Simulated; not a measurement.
# OsSe2 (1T sheet): Hubbard U and Hund's J by constrained RPA

Aim: U, U′ and J for the Os t2g shell of OsSe2 (1T sheet).

Calculated with an electronic-structure code; non-magnetic PBEsol, then constrained RPA, plane waves, PAW.

**1. Starting point**

The cell holds 3 atoms: 1 Os and 2 Se. Cell: a = 3.609 Å, b = 3.609 Å, c = 29.947 Å, α = 90.0°, β = 90.0°, γ = 120.0°. Vacuum lies along c.

The structure was relaxed with PBEsol. The structure was generated from a model, not taken from a measurement. The runs that relaxed it are not among those shown. The program's search for lower electronic states was switched off, so nothing shows that the state found is the lowest. Spin-orbit coupling is left out unless a step names it. The default PAW set here is soft_2. Its files were made with PBE. The Coulomb interaction is cut off across the vacuum.

**2. PBEsol bands and orbital weights**

This step: DFT, PBEsol, plane waves, PAW.

Contents of input.yaml:

```yaml
crystal:
  lattice:
    - [0.0, 2.55171434, 2.55171434]
    - [2.55171434, -2.55171434, 0.0]
    - [17.28985399, 17.28985399, -17.28985399]
  atoms:
    - { symbol: Os, position: [0.0, 0.0, 0.3184544851] }
    - { symbol: Se, position: [0.3333333333, 0.6666666667, 0.3635272035] }
    - { symbol: Se, position: [0.6666666667, 0.3333333333, 0.2733817666] }
  periodic: [true, true, false]
kpoints:
  mp_grid: { grid: [6, 6, 1] }
  band_path:
    path:
      - [0.0, 0.0, 0.0]
      - [0.5, 0.0, 0.0]
      - [0.33333333, 0.33333333, 0.0]
      - [0.0, 0.0, 0.0]
    npoints: 10
hamiltonian:
  xc: pbesol
scf:
  occupations: { method: gaussian, width: 0.08 }
  n_extra_bands: 19
  max_iter: 150
  lower_state_search: "off"
output:
  eigenvalues: true
  forces: true
  stress: true
  fatbands: true
  write_density: true
  write_potential: true
  elf: true
  volumetric_format: npy
```

Launch:

```sh
dft run input.yaml --threads 4 --pin off --max-ram 14745MiB --backend cpu --events-out ev --progress --plain --runs-dir out
```

Numbers of over 12 decimals in the logs are rounded to 6 here.

The program printed:

```text
scf.n_extra_bands = 19 over 24 filled bands (N_el = 48.0): the run solves 43 bands
Engine: dft, aarch64-unknown-linux-gnu
Pseudopotentials: kind: paw
Pseudopotential: Os, paw, valence charge 16, recommended cutoff 420 eV (normal), Os.paw
Pseudopotential: Se, paw, valence charge 16, recommended cutoff 420 eV (normal), Se.paw
Functional definition: PBEsol
  exchange = pbesol_x
  correlation = pbesol_c
Crystal: 3 atoms, lattice volume = 337.735 Å³
Basis set: ecut = 420 eV, 6533 PW (Γ), exchange–correlation on 50×50×432 points (8 copies of the dense FFT grid, shifted against one another)
Bands: 43, of which v1, the nominal top of the filled ones, is band 24 counted from 1 (23 counted from 0)
Symmetry: 12 space group operations
Space group: P-3m1 (ITA 164), of the structure as read, at distance tolerance 7.0e-5 Å
k-points: 7 of 36
Non-local potential: Os, projectors of the file, l = 0: 3, l = 1: 2, l = 2: 2, l = 3: 1
Non-local potential: Se, projectors of the file, l = 0: 2, l = 1: 2, l = 2: 3, l = 3: 1
PAW form: soft (Blöchl's): semilocal exchange-correlation on the pseudo side does not see the compensation charge
PAW frozen core: Os, regenerated for the run's functional, and the local potential with it (the file was generated under x = pbe(κ = 0.804, μ = 0.219515), c = pbe(β = 0.066725))
PAW frozen core: Se, regenerated for the run's functional, and the local potential with it (the file was generated under x = pbe(κ = 0.804, μ = 0.219515), c = pbe(β = 0.066725))
PAW one-centre angular grid: Os, 590 points (default); XC on 64 Gauss nodes
PAW one-centre angular grid: Se, 590 points (default); XC on 64 Gauss nodes
Initial density: superposition of atomic densities (neutral atoms: chi_scale 0, normalization atom), corrected by the library's trained network
Initial wavefunctions: pseudopotential atomic-orbital guess
Functional: x = pbesol(κ = 0.804, μ = 0.123457), c = pbesol(β = 0.046)
SCF iter   1: F=—  HF=-22098.978745 eV  |F-HF|=—  |Δ(HF+E_count)|=         —  Δρ=2.81e-3  dr2=2.25e-2  ethr=1.77e-3  ⟨swp⟩=11.0  Hψ=1982  notcnv=0  defer=65
preconditioner: auto → LDOS  [metal: Δε(μ)=0.016 eV  Ē_g=12.965 eV  σ=0.080 eV  W_gap=0.11  n_scr=18 (ndim 8)  ℏωp=9.0 eV  f_vac=0.787  D(μ)=8.87/eV (n_scr^D=74)  β→1.0]
SCF iter   2: F=—  HF=-22098.978178 eV  |F-HF|=—  |Δ(HF+E_count)|=   5.67e-4  Δρ=1.93e-3  dr2=1.54e-2  ethr=4.68e-5  ⟨swp⟩=3.3  Hψ=663  notcnv=0  defer=84
SCF iter   3: F=—  HF=-22098.975364 eV  |F-HF|=—  |Δ(HF+E_count)|=   2.81e-3  Δρ=7.01e-4  dr2=4.51e-3  ethr=3.21e-5  ⟨swp⟩=3.7  Hψ=496  notcnv=0  defer=84
SCF iter   4: F=—  HF=-22098.975126 eV  |F-HF|=—  |Δ(HF+E_count)|=   2.38e-4  Δρ=5.22e-4  dr2=1.30e-3  ethr=9.40e-6  ⟨swp⟩=3.1  Hψ=334  notcnv=0  defer=84
SCF iter   5: F=—  HF=-22098.974922 eV  |F-HF|=—  |Δ(HF+E_count)|=   2.05e-4  Δρ=2.46e-4  dr2=4.14e-4  ethr=2.71e-6  ⟨swp⟩=3.0  Hψ=368  notcnv=0  defer=84
SCF iter   6: F=—  HF=-22098.974932 eV  |F-HF|=—  |Δ(HF+E_count)|=   1.01e-5  Δρ=5.75e-5  dr2=1.70e-5  ethr=8.62e-7  ⟨swp⟩=2.9  Hψ=331  notcnv=0  defer=84
SCF iter   7: F=—  HF=-22098.975033 eV  |F-HF|=—  |Δ(HF+E_count)|=   1.01e-4  Δρ=2.49e-5  dr2=2.78e-6  ethr=3.54e-8  ⟨swp⟩=3.1  Hψ=545  notcnv=0  defer=84
SCF iter   8: F=—  HF=-22098.975033 eV  |F-HF|=—  |Δ(HF+E_count)|=   1.33e-7  Δρ=1.10e-5  dr2=6.39e-7  ethr=5.78e-9  ⟨swp⟩=2.9  Hψ=424  notcnv=0  defer=84
SCF iter   9: F=-22098.975033 eV  HF=-22098.975033 eV  |F-HF|=4.78e-8  |Δ(HF+E_count)|=   1.91e-7  Δρ=2.30e-6  dr2=3.26e-8  ethr=2.08e-10  ⟨swp⟩=30.9  Hψ=3795  notcnv=0
SCF 1 converged in 9 iterations: F = -22098.975033 eV  dr2 = 3.26e-8
  greatest PAW one-centre occupation: 1.000 electrons in one spin orbital (limit 2), on the Se atom at site 2 (counted from 0), in its partial waves of l = 2
NSCF: frozen V_eff on 31 k-points
WARN: The input density's exchange-correlation potential varies sharply where the density is thin. Do not read a vacuum level from v_tot or v_xc, or from such a field of the output density. On a cell that repeats whose density bears no net charge and no dipole along the vacuum's axis use v_es (v_loc + v_h of the components); under efield.dipole_correction with no amplitude use v_es + v_field, which holds any external [...]
SCF converged after 9 iterations
Free energy (F): -22098.975033 eV
Harris-Foulkes:  -22098.975033 eV  (|F-HF|=4.78e-8)
Internal energy: -22098.945918 eV  (E = F + TS)
E sigma→0 (E₀):  -22098.960476 eV
Entropy (-TS):   -0.029116 eV (-9.705 meV/atom)
Fermi energy:    -4.852346 eV
--- Per-component energies (eV) ---
  E_band       = -1744.013981
  E_kinetic    = 801.142534
  E_local      = -118711.002261  (includes V_loc(G=0)·N_el)
  E_nonlocal   = -1181.716563
  E_hartree    = 58802.627942
  E_xc         = -470.730794
  E_vxc        = -478.368168  (∫ρ·V_xc dr)
  E_paw        = -12617.326589  (= ΣΔE_a)
  E_vpaw       = 220.643653  (= ΣTr[D̂ρ^β])
  E_aug_tail   = -0.001249  (compensation charges beyond the density's cutoff)
  E_ewald      = 51275.796229
  E_core_change = 2.264834  (= ΣΔE_core)
  E_smearing   = -0.029116  (= −TS)
  E_closure    = -0.000000  (closes the sum)
  Σ components = -22098.975033   (vs F -22098.975033, Δ=0.00e0)
--- Forces (eV/Å), atoms counted from 1 ---
  atom   1  Os    -0.00000000     0.00000000     0.00000000
  atom   2  Se     0.00171841     0.00171841    -0.00171841
  atom   3  Se    -0.00171841    -0.00171841     0.00171841
  max |Σ_I F_I| component: 4.34e-19 eV/Å
--- 2D stress c σ (N/m, compression-positive) ---
       -0.024581       0.012290      -0.012290
        0.012290      -0.024581      -0.012290
       -0.012290      -0.012290      -0.024581
  P = ½ c Tr σ = -0.0369 N/m
--- Band table (eV; the first three rows and the last of 7) ---
  k-point 0: bands = [... 20 lower, -6.7179, -6.4168, -5.4340, -5.3414, -5.3414, -1.1827 (-1.1827°), -1.1827 (-1.1827°), -0.7911 (-0.7916°), ... 15 higher]
  k-point 1: bands = [... 20 lower, -7.2776, -6.2704, -5.9283, -4.8629, -4.5575, -2.6345, -1.5859, -0.0873 (-0.0892°), ... 15 higher]
  k-point 2: bands = [... 20 lower, -7.4788, -6.8205, -6.2769, -5.0844, -4.7582, -2.2611, -1.5967, -0.0422 (-0.0422°), ... 15 higher]
  k-point 6: bands = [... 20 lower, -8.3084, -7.9388, -6.2460, -4.8430, -4.8430, -2.3531, -2.3531, 1.2577, ... 15 higher]
  ° read free of the cell's end (the report's vacuum.weakly_bound_levels)
  °? not known for the slab's own: over its row's bound_up_to_ev there, or no deeper under its free states than its continued_xc_part_ev in size
```

Wall time 8.2 s (4 threads of Arm Neoverse V2, shared host); peak memory 0.73 GiB.

The electronic bands at the labelled points (eV, zero at the Fermi level):

| point | band 21 | band 22 | band 23 | band 24 | band 25 | band 26 | band 27 | band 28 |
| --- | --- | --- | --- | --- | --- | --- | --- | --- |
| Γ | -1.87 | -1.56 | -0.58 | -0.49 | -0.49 | 3.67 | 3.67 | 4.06 |
| halfway | -2.65 | -1.62 | -1.11 | 0.03 | 0.32 | 2.05 | 3.16 | 5.19 |
| M | -2.27 | -2.25 | -1.60 | -0.81 | -0.61 | 3.45 | 3.47 | 4.80 |
| halfway | -3.47 | -2.54 | -1.20 | -0.45 | -0.20 | 2.52 | 3.21 | 5.57 |
| K | -3.46 | -3.09 | -1.39 | 0.01 | 0.01 | 2.50 | 2.50 | 6.11 |
| halfway | -3.46 | -1.31 | -1.28 | 0.13 | 0.16 | 2.16 | 2.61 | 5.67 |
| Γ | -1.87 | -1.56 | -0.58 | -0.49 | -0.49 | 3.67 | 3.67 | 4.06 |

Of the projections kept (Os 5d, Se 4p), the largest for each band there; the rest of the weight can lie on other orbitals:

| point | band 21 | band 22 | band 23 | band 24 | band 25 | band 26 | band 27 | band 28 |
| --- | --- | --- | --- | --- | --- | --- | --- | --- |
| Γ | Os 5d 0.98 | Se 4p 0.99 | Os 5d 0.65 | Se 4p 0.99 | Se 4p 0.99 | Se 4p 0.62 | Se 4p 0.62 | Se 4p 0.06 |
| M | Se 4p 0.97 | Se 4p 0.97 | Os 5d 0.72 | Os 5d 1.00 | Os 5d 0.86 | Se 4p 0.59 | Se 4p 0.42 | Se 4p 0.25 |
| K | Se 4p 0.56 | Se 4p 0.97 | Os 5d 0.95 | Os 5d 0.68 | Os 5d 0.68 | Os 5d 0.44 | Os 5d 0.44 | Se 4p 0.24 |
| Γ | Os 5d 0.98 | Se 4p 0.99 | Os 5d 0.65 | Se 4p 0.99 | Se 4p 0.99 | Se 4p 0.62 | Se 4p 0.62 | Se 4p 0.06 |

Electrostatic potential energy in the ca plane at fractional y = 0.333, with atoms of Se within 0.2 Å of it. With pseudopotentials it is smooth inside the atoms' cores, unlike the true potential.

Ten even steps from '0' (-20 eV) to '9' (0 eV), each cell a mean:
```
99999999999999999863125677888899999999999999
99999999999999999720100588999999999999999999
99999999999999999602420489999999999999999999
99999999999999999601210489999999999999999999
99999999999999999840002688888999999999999999
99999999999999999986456666777899999999999999
99999999999999999998876434555789999999999999
99999999999999999999886323444689999999999999
99999999999999999998776545666789999999999999
```
Columns run along c (16.0 Å, from fractional 0.03 to 0.56 of the cell; values clipped at the 3rd and 97th percentile), rows up along a (3.6 Å). Atoms in or near the plane, at fractional coordinates: Se at (0.27, 0.67).

Valence density in the ca plane at fractional y = 0.333, with atoms of Se within 0.2 Å of it. It is the smooth field of the valence electrons, not physical close to the nuclei.

Ten steps, logarithmic in the rise over the least value, from '0' (0 e/Å³) to '9' (29 e/Å³), each cell a mean:
```
00000000000000000012222111110000000000000000
00000000000000000125653110000000000000000000
00000000000000000137984210000000000000000000
00000000000000000136973210000000000000000000
00000000000000000123442111000000000000000000
00000000000000000011121111111000000000000000
00000000000000000000111222221100000000000000
00000000000000000000011222222100000000000000
00000000000000000000111121111100000000000000
```
Columns run along c (16.0 Å, from fractional 0.03 to 0.56 of the cell), rows up along a (3.6 Å). Atoms in or near the plane, at fractional coordinates: Se at (0.27, 0.67).

**3. Constrained RPA: Os t2g + anion p, bands v8 to c1, 6×6×1 mesh, medium accuracy**

Constrained RPA screens the interaction with every transition except those inside the target bands, which a later many-body model would treat itself.

This step: constrained RPA on PBEsol, plane waves, PAW.

input.yaml, the sections that differ from step 2:

```yaml
kpoints:
  mp_grid: { grid: [6, 6, 1] }
output:
  crpa:
    kmesh: [6, 6, 1]
    target_bands: [v8, c1]
    projections:
      - { species: Os, l: d, shell: 5, orbitals: [dxz, dyz, dxy] }
      - { species: Se, l: p, shell: 4 }
  local_orbitals:
    kmesh: [12, 12, 1]
    orbitals:
      - { species: Os, l: d, shell: 5, orbitals: [dxz, dyz, dxy] }
      - { species: Se, l: p, shell: 4 }
    window: { bands: [v8, c1] }
    seedname: lo
# crystal, hamiltonian, scf: as in step 2
```

The program printed:

```text
[...]
Crystal: 3 atoms, lattice volume = 337.735 Å³
Basis set: ecut = 420 eV, 6533 PW (Γ)
Bands: 43, of which v1, the nominal top of the filled ones, is band 24 counted from 1 (23 counted from 0)
Symmetry: 12 space group operations
[...]
k-points: 7 of 36
[...]
SCF iter   1: F=—  HF=-22098.978884 eV  |F-HF|=—  |Δ(HF+E_count)|=         —  Δρ=2.81e-3  dr2=2.25e-2  ethr=1.77e-3  ⟨swp⟩=11.0  Hψ=1982  notcnv=0  defer=65
[...]
SCF iter   9: F=-22098.975047 eV  HF=-22098.975047 eV  |F-HF|=1.82e-8  |Δ(HF+E_count)|=   1.36e-7  Δρ=2.33e-6  dr2=3.29e-8  ethr=2.08e-10  ⟨swp⟩=21.1  Hψ=2547  notcnv=0
SCF 1 converged in 9 iterations: F = -22098.975047 eV  dr2 = 3.29e-8
[...]
NSCF: frozen V_eff on 22 k-points
[...]
cRPA screening: q 1/36
cRPA screening: q 2/36
cRPA screening: q 6/36 (q-point 3)
cRPA screening: q 10/36 (q-point 4)
cRPA screening: q 12/36 (q-point 8)
cRPA screening: q 14/36 (q-point 9)
cRPA screening: q 18/36 (q-point 10)
cRPA screening: q 22/36 (q-point 11)
cRPA screening: q 26/36 (q-point 12)
cRPA screening: q 28/36 (q-point 15)
cRPA screening: q 30/36 (q-point 16)
cRPA screening: q 34/36 (q-point 17)
cRPA screening: q 36/36 (q-point 22)
SCF converged after 9 iterations
Free energy (F): -22098.975047 eV
[...]
Internal energy: -22098.945932 eV  (E = F + TS)
E sigma→0 (E₀):  -22098.960489 eV
Entropy (-TS):   -0.029116 eV (-9.705 meV/atom)
Fermi energy:    -4.852298 eV
[...]
--- Band table (eV; the first three rows and the last of 7) ---
  k-point 0: bands = [... 20 lower, -6.7179, -6.4167, -5.4340, -5.3414, -5.3414, -1.1826, -1.1826, -0.7901, ... 15 higher]
  k-point 1: bands = [... 20 lower, -7.2775, -6.2704, -5.9282, -4.8629, -4.5575, -2.6344, -1.5859, -0.0870, ... 15 higher]
  k-point 2: bands = [... 20 lower, -7.4788, -6.8204, -6.2768, -5.0843, -4.7582, -2.2610, -1.5966, -0.0419, ... 15 higher]
  k-point 6: bands = [... 20 lower, -8.3084, -7.9387, -6.2459, -4.8430, -4.8430, -2.3530, -2.3530, 1.2578, ... 15 higher]
  the weakly bound empty levels are not read free of the cell's end (no_gap_told)
--- cRPA (band scheme, projected local orbitals): target bands 17..25 (1-based), 9 Wannier function(s), 6×6×1 mesh, 50 bands' worth read of 55 solved, ecut_chi 136.0 eV, v(q+G=0) probe_charge, pair densities all_electron ---
  χ-basis size per q: N_G = 1194..1262
  window electrons = 16.0000, filled by tetrahedron_uncorrected; constrained ε̄⁻¹(q = 0, 0) head = 0.611470; min gauge Gram eig = 0.3297
  Kanamori averages over each shell's own Wannier functions (sites counted from 0, functions from 1):
  Each shell's averages of U are screened by what lies outside the whole window alone: parameters of one model of all the shells.
    Site 0, 5D, 3 of 5 d orbitals (Wannier functions 1, 2, 3; wannier90's mr 2, 3, 5):
      screened: U = 3.7437 eV, U' = 2.9345 eV, J = 0.3880 eV
      screened, to within: U = 7.4e-3 eV, U' = 7.4e-3 eV, J = 7.6e-4 eV
      bare: V = 13.4896 eV, V' = 12.3572 eV, J = 0.5518 eV
    Site 1, 4P, 3 of 3 p orbitals (Wannier functions 4, 5, 6; wannier90's mr 1, 2, 3):
      screened: U = 3.6914 eV, U' = 2.7940 eV, J = 0.3042 eV
      screened, to within: U = 8.5e-3 eV, U' = 8.5e-3 eV, J = 1.4e-3 eV
      bare: V = 10.6361 eV, V' = 8.9278 eV, J = 0.5112 eV
    Site 2, 4P, 3 of 3 p orbitals (Wannier functions 7, 8, 9; wannier90's mr 1, 2, 3):
      screened: U = 3.6914 eV, U' = 2.7940 eV, J = 0.3042 eV
      screened, to within: U = 8.5e-3 eV, U' = 8.5e-3 eV, J = 1.4e-3 eV
      bare: V = 10.6361 eV, V' = 8.9278 eV, J = 0.5112 eV
  Hermiticity witness max|P − P†| over intra, direct and exchange elements: 1.24e-14 eV (screened), 8.25e-17 eV (bare)
  Reality witness max|Im| over intra, direct and exchange elements: 3.03e-12 eV (screened), 4.21e-12 eV (bare)
```

The job ended after 11 min (4 threads; peak memory 2.1 GiB; 41 min of CPU time).

This step gave:

```
U                                                 : 3.744 eV
U prime (inter-orbital)                           : 2.935 eV
J                                                 : 0.3880 eV
bare V                                            : 13.49 eV
bare J                                            : 0.5518 eV
stated bound on U                                 : 0.007400 eV
U over bare V                                     : 0.2775
electrons in the window                           : 16
head of the constrained inverse dielectric matrix : 0.6115
least eigenvalue of the projection's overlap      : 0.3297
target functions                                  : 9
bands in the sums                                 : 50
r.m.s. miss of the model bands                    : 8.93e-4 eV
width of the target bands                         : 7.120 eV
weight of the projected orbitals in the window    : 0.9440
```

On the Os t2g shell, screening brings the on-site interaction from 13.5 eV down to U = 3.74 eV.

Kanamori averages over each shell's functions. Crpa shells, by row:

| site | element | shell | orbitals | U (eV) | U' (eV) | J (eV) | bare V (eV) | bare V' (eV) | bare J (eV) | bound on U (eV) |
| --- | --- | --- | --- | --- | --- | --- | --- | --- | --- | --- |
| 1 | Os | 5D | 3 | 3.744 | 2.935 | 0.388 | 13.49 | 12.36 | 0.5518 | 0.0074 |
| 2 | Se | 4P | 3 | 3.691 | 2.794 | 0.3042 | 10.64 | 8.928 | 0.5112 | 0.008459 |
| 3 | Se | 4P | 3 | 3.691 | 2.794 | 0.3042 | 10.64 | 8.928 | 0.5112 | 0.008459 |

Projected local orbitals of the target window. The electronic bands at the labelled points (eV, zero at the Fermi level; # counts the bands kept):

| point | #5 | #6 | #7 | #8 | #9 |
| --- | --- | --- | --- | --- | --- |
| Γ | -1.87 | -1.56 | -0.58 | -0.49 | -0.49 |
| halfway | -2.65 | -1.62 | -1.11 | 0.03 | 0.32 |
| M | -2.27 | -2.25 | -1.60 | -0.81 | -0.61 |
| halfway | -3.47 | -2.54 | -1.20 | -0.45 | -0.20 |
| K | -3.46 | -3.09 | -1.39 | 0.01 | 0.01 |
| halfway | -3.46 | -1.31 | -1.28 | 0.13 | 0.16 |
| Γ | -1.87 | -1.56 | -0.58 | -0.49 | -0.49 |

The same for Kohn-Sham, solved directly:

| point | #5 | #6 | #7 | #8 | #9 |
| --- | --- | --- | --- | --- | --- |
| Γ | -1.87 | -1.56 | -0.58 | -0.49 | -0.49 |
| M | -2.27 | -2.25 | -1.60 | -0.81 | -0.61 |
| K | -3.46 | -3.09 | -1.39 | 0.01 | 0.01 |
| Γ | -1.87 | -1.56 | -0.58 | -0.49 | -0.49 |

The first set of electronic bands as a text plot (rows in eV):

```
    0.2 |   **********                  *  ******************
   -0.1 | ******  ********         **********     **     *******
   -0.4 |***          ******   ******        **              ****
   -0.7 |*                *********            ***              *
   -1.0 | **  ******                         *******  *****  ***
   -1.3 |   ****    **         **************       *********
   -1.6 |***    ****  *********                   **         ****
   -1.9 |***        **                                       ****
   -2.2 |   **        **********               ***
   -2.5 |   ******    ****    * ****         **            **
   -2.8 |         ****         *    ****   **            **
   -3.1 |     **                **      ***           *****
   -3.4 |                         **  *******       **
   -3.7 |       **                  ****   ****   **  ***
   -4.0 |               ********  ***          *******
   -4.3 |         ******       *****
   -4.6 |         *************     *          *****
   -4.9 |*********      ****  ****   *       **     *************
   -5.2 |   ************          *******  **       ************
   -5.4 |     ******                  *********************
   -5.7 |*****      **                  ***    ***         ******
   -6.0 |             **             ***   ****
   -6.3 |               **         **
   -6.6 |                 *********
         Γ                   M           K                      Γ
```

Onsite levels, by row:

| orbital | level less Fermi level (eV) |
| --- | --- |
| Os1 dxz | -1.69 |
| Os1 dyz | -1.69 |
| Os1 dxy | -1.69 |
| Se2 pz | -3.482 |
| Se2 px | -3.482 |
| Se2 py | -3.482 |
| Se3 pz | -3.482 |
| Se3 px | -3.482 |
| Se3 py | -3.482 |

Largest distinct elements between sites. Hoppings, by row:

| from | to | cell | distance (Å) | t (eV) |
| --- | --- | --- | --- | --- |
| Se2 py | Se3 py | -1 1 0 | 4.965 | 1.104 |
| Se2 px | Os1 dxy | 0 1 0 | 2.482 | -0.8269 |
| Os1 dxz | Os1 dxz | -1 -1 0 | 3.609 | -0.3793 |
| Se2 py | Se3 py | -1 0 0 | 3.41 | 0.3677 |
| Se2 py | Se2 py | 0 -1 0 | 3.609 | 0.2476 |
| Se3 px | Se3 pz | -1 -1 0 | 3.609 | 0.2264 |
| Se3 px | Os1 dxz | 2 2 0 | 5.675 | 0.1693 |
| Se2 pz | Se3 px | 0 0 0 | 3.41 | -0.1588 |
| Os1 dxz | Se2 pz | -1 -1 0 | 2.482 | -0.1358 |
| Se2 pz | Se3 py | 1 1 0 | 4.965 | 0.1177 |
| Os1 dyz | Os1 dyz | -1 -1 0 | 3.609 | 0.0949 |
| Se2 pz | Se3 pz | 2 1 0 | 7.982 | 0.0841 |

(Part 1 of 2 ends here.)

[Paths, hosts, dates, memory and timing lines, banners, echoed tables and standing remarks are left out of the program output.]

[Logs are printed without paths, hosts, clocks, repeated set-up lines and the standing remarks that a program may print on its own settings, such as how far it seeks lower states.]

[Runs of the session that timed out or met a known fault of the program may be left out.]

[Hosts, paths, dates, database ids (printed as entryN), source tags and the programs' standing remarks are cut or masked in the printed files.]
